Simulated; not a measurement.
# Liquid (Cs,Li)F at 900 K (112 atoms): cost and accuracy of settings, part 3 of 3

One fixed geometry of liquid (Cs,Li)F at 900 K (112 atoms) is solved on a ladder of settings. A setting counts as converged where the r.m.s. difference of forces stays under 1 % of the r.m.s. force.

Kohn-Sham DFT, PBE, PAW (set soft_2), plane waves.

The cell: 22 Cs, 34 Li and 56 F. The network of bonds at the start is that of the classical potential that made the cell. The ion parameters were fitted for water, not for melts. Only the Γ point is sampled, in a cell whose shortest periodic width is 13 Å. The levels lack spin–orbit coupling.

So far. Step 7 (Cutoff 300 eV): Forces differ from the reference by 13 meV/Å r.m.s., 3.4 % of their size, over a tolerance of 1 %; the energy by +328 meV/atom. The setting is coarser than the default on purpose. Step 8 (Charge -1 (smearing 0.025 eV, spin polarised)): Forces differ from the reference by 24 meV/Å r.m.s., 6.0 % of their size. It took 1.6 times the reference's time (shared host, so rough).

**11. Local order**

Bonds and neighbours are counted at the geometry of the runs.

Density 3.08 g/cm³, 20.31 Å³ an atom.

g(r), total and by pair (bins of 0.2 Å):

```csv
r (Å),total,F-F,F-Li,F-Cs,Li-Li,Li-Cs,Cs-Cs
1.80,0.13,0.00,0.41,0.00,0.00,0.00,0.00
2.00,2.31,0.00,7.61,0.00,0.00,0.00,0.00
2.20,1.44,0.00,4.76,0.00,0.00,0.00,0.00
2.40,0.51,0.00,1.58,0.00,0.28,0.00,0.00
2.60,0.65,0.16,0.77,1.06,1.86,0.00,0.00
2.80,1.04,0.58,0.30,3.31,1.57,0.00,0.00
3.00,1.35,1.98,0.16,2.47,2.61,0.66,0.00
3.20,1.17,2.19,0.14,1.95,1.52,0.45,0.00
3.40,1.05,1.89,0.25,1.28,1.07,1.16,0.34
3.60,1.14,1.73,0.26,0.73,1.22,2.25,2.59
3.80,0.90,0.99,0.49,0.41,1.42,2.10,1.05
4.00,0.96,0.86,0.91,0.51,1.37,1.75,0.69
4.20,1.12,0.85,1.12,0.62,1.07,1.99,2.77
4.40,0.98,0.84,1.32,0.69,0.73,0.93,1.35
4.60,0.80,0.39,1.23,0.70,0.37,0.96,1.25
4.80,0.94,0.95,1.34,0.51,0.54,0.95,0.98
5.00,0.89,0.74,1.21,1.03,0.50,0.48,0.88
5.20,0.99,0.68,1.07,1.42,0.81,0.85,0.97
5.40,0.93,0.89,0.88,1.26,0.43,1.00,0.90
5.60,1.07,1.04,0.94,1.60,0.75,0.82,1.20
5.80,0.97,1.08,0.86,1.32,0.75,0.83,0.33
6.00,1.20,1.35,1.12,1.30,1.34,0.77,1.25
6.20,1.04,1.40,0.76,1.01,1.30,0.95,0.68
6.40,0.99,1.00,1.01,0.77,1.07,1.21,0.91
```

Bonds by pair of elements; cutoffs follow the first minimum of g(r), held within bounds set by covalent radii, and pairs that aren't listed don't count as bonded:

| pair A-B | cutoff (Å) | bonds | mean length (Å) | spread (Å) | shortest (Å) | B about A | A about B |
| --- | --- | --- | --- | --- | --- | --- | --- |
| F-Li | 2.46 | 132 | 2.12 | 0.137 | 1.84 | 2.36 | 3.88 |
| F-Cs | 3.58 | 126 | 3.03 | 0.255 | 2.58 | 2.25 | 5.73 |

The cutoffs for F-Li and F-Cs fall short of the minimum of g(r), so counts run low and odd coordinations can be artefacts.

How many atoms have how many bonded neighbours:

```
element  mean   3   4   5  6  7  8
     Cs  5.73   0   1  10  6  4  1
      F  4.61   6  17  26  7  0  0
     Li  3.88  12  14   8  0  0  0
```

Bond angles, per cent of each kind in bins of 5°:

| angle (°) | F-Cs-F | Cs-F-Li | F-Li-F | Li-F-Li | Cs-F-Cs |
| --- | --- | --- | --- | --- | --- |
| 45–50 | 0.3 | 0.0 | 0.0 | 0.0 | 0.0 |
| 50–55 | 1.6 | 0.0 | 0.0 | 0.0 | 0.0 |
| 55–60 | 3.9 | 0.4 | 0.0 | 0.0 | 0.0 |
| 60–65 | 8.4 | 1.2 | 0.0 | 0.8 | 0.9 |
| 65–70 | 5.8 | 1.6 | 0.5 | 2.5 | 3.5 |
| 70–75 | 7.8 | 4.0 | 3.0 | 3.3 | 11.2 |
| 75–80 | 4.9 | 4.8 | 3.0 | 10.0 | 9.5 |
| 80–85 | 6.8 | 10.0 | 3.0 | 10.8 | 9.5 |
| 85–90 | 3.2 | 9.2 | 10.5 | 12.5 | 12.1 |
| 90–95 | 5.5 | 12.4 | 8.5 | 10.0 | 9.5 |
| 95–100 | 3.2 | 9.2 | 15.5 | 6.7 | 5.2 |
| 100–105 | 4.9 | 6.4 | 10.5 | 0.0 | 1.7 |
| 105–110 | 7.1 | 6.8 | 8.5 | 3.3 | 2.6 |
| 110–115 | 3.2 | 4.4 | 5.5 | 5.0 | 4.3 |
| 115–120 | 4.2 | 3.6 | 6.5 | 4.2 | 4.3 |
| 120–125 | 3.6 | 2.8 | 5.5 | 5.0 | 3.5 |
| 125–130 | 4.2 | 2.8 | 3.5 | 3.3 | 0.9 |
| 130–135 | 2.9 | 1.6 | 2.0 | 2.5 | 2.6 |
| 135–140 | 4.5 | 2.0 | 2.5 | 5.8 | 3.5 |
| 140–145 | 1.6 | 4.0 | 3.0 | 3.3 | 5.2 |
| 145–150 | 3.9 | 1.2 | 2.5 | 3.3 | 0.9 |
| 150–155 | 2.3 | 1.6 | 3.0 | 0.8 | 0.0 |
| 155–160 | 2.6 | 2.8 | 1.5 | 2.5 | 1.7 |
| 160–165 | 1.0 | 3.2 | 0.0 | 2.5 | 0.9 |
| 165–170 | 1.6 | 2.0 | 1.0 | 0.8 | 4.3 |
| 170–175 | 0.6 | 0.8 | 0.5 | 0.8 | 1.7 |
| 175–180 | 0.0 | 0.8 | 0.0 | 0.0 | 0.9 |

Bond angles (no mean is given where the spread exceeds 20°):

```
  angle  count  mean (°)  spread (°)
 F-Cs-F    308         -           -
Cs-F-Li    249         -           -
 F-Li-F    200         -           -
Li-F-Li    120         -           -
Cs-F-Cs    116         -           -
```

Bond length by coordination (bonds to H left out):

```
element  coordination  atoms  mean bond length (Å)
     Cs             4      1                  2.76
     Cs             5     10                  2.98
     Cs             6      6                  3.03
     Cs             7      4                  3.13
     Cs             8      1                  3.05
      F             3      6                  2.43
      F             4     17                  2.49
      F             5     26                  2.60
      F             6      7                  2.64
     Li             3     12                  2.08
     Li             4     14                  2.09
     Li             5      8                   2.2
```

First main peaks of g(r), for some of the pairs, lie near 3.2 Å (F-F), 2.1 Å (F-Li) and 2.8 Å (F-Cs).

Local excerpt of 11 atoms (numbers count through the whole input) about F103, which bears the longest force; x, y, z are measured from there.

```csv
atom,x,y,z,distance (Å),bonds,Löwdin charge (e),Fx,Fy,Fz (eV/Å)
F103,0.00,0.00,0.00,0.00,5,-0.74,1.51,0.23,-0.50
Li40,1.11,0.23,-1.91,2.22,4,0.79,0.02,-0.22,-0.46
Li44,2.08,0.67,0.55,2.26,5,0.79,0.04,-0.10,0.42
Li37,1.39,-1.77,0.30,2.27,5,0.78,-0.07,0.17,0.35
Li36,-0.26,1.29,1.86,2.28,5,0.77,-0.32,-0.45,-0.16
Cs4,-2.49,-0.87,0.05,2.64,5,0.93,-0.49,-0.53,0.18
F110,1.17,-0.71,2.36,2.73,4,-0.74,-0.15,-0.34,0.35
F109,-2.03,2.01,0.55,2.91,6,-0.76,-0.28,0.19,0.39
F75,1.76,-1.70,-1.99,3.15,5,-0.75,0.29,0.01,0.29
F74,2.71,1.10,-1.37,3.23,3,-0.75,0.03,-0.07,0.33
F58,1.55,2.17,1.98,3.32,5,-0.75,-0.73,0.03,-0.01
```

The column of bonds counts only the pairs F-Li within 2.46 Å, F-Cs within 3.58 Å; other neighbours, such as metal atoms beside each other in a compound, aren't counted, and periodic images can show an atom twice.

**12. Summary of results**

```json
{"free energy per atom": "-1581.4564 eV/atom", "pressure": "-1.974 GPa", "r.m.s. force component": "0.3988 eV/Å", "gap (highest filled to lowest empty level)": "4.692 eV", "wall time of the 7 DFT runs": "3.9 min"}
```

What this shows: No finished run tests a higher cutoff or a denser k-mesh on its own, so convergence there is open. Of the numerical variants, support functions low (0.15 %) stays within 1 % of the reference; cutoff 300 eV (3.4 %) lies over 1 %. Among the changes of functional, dispersion, potentials or spin set against this reference, functional BLYP moves the forces most, by 36 meV/Å r.m.s. (9.0 %). At 112 atoms the run with support functions low takes roughly 9.8 times the time of plane waves (whose run also made extra analyses, so the like-for-like ratio is larger), in 16 SCF cycles against 9. Differences between support functions and plane waves include what basis error the plane-wave run still has.

Between filled and empty levels lie 4.69 eV (at Γ alone); a semilocal functional tends to put such gaps too low. In a disordered cell it changes from sample to sample and from frame to frame.

**Limits.** In the spin-polarised runs the search for a state of lower energy was switched off. The force components of 0.40 eV/Å r.m.s. come partly from thermal motion and partly from the difference between the classical potential and DFT. The pressure of -2.0 GPa is that of one thermal frame, in which the classical model's bond lengths enter as well as the volume, without the kinetic term. Charged cells carry a uniform neutralising background, with no correction for images.

Wall times in the study that this comes from, which may hold more runs than are used here (Cs11Li17F28, 112 atoms, k-mesh 1×1×1), all on 8 threads of Intel Xeon Platinum 8488C (Sapphire Rapids), shared host:

| run | level | charge | cutoff | wall time |
| --- | --- | --- | --- | --- |
| SCF and DOS | PBE | 0 | 420 eV | 14 s |
| SCF and DOS | BLYP | 0 | 420 eV | 12 s |
| SCF and DOS | PBE+D3(BJ) | 0 | 420 eV | 13 s |
| SCF and DOS | r2SCAN | 0 | 500 eV | 30 s |
| SCF and DOS | PBE, low-accuracy support functions | 0 | 420 eV | 2.2 min |
| SCF and DOS (altered settings) | PBE | 0 | 300 eV | 9.3 s |
| SCF and DOS | PBE, spin-polarised | -1 | 420 eV | 22 s |

[Logs are printed without paths, hosts, clocks, repeated set-up lines and the standing remarks that a program may print on its own settings, such as how far it seeks lower states.]

[Hosts, paths, dates, database ids (printed as entryN), source tags and the programs' standing remarks are cut or masked in the printed files.]
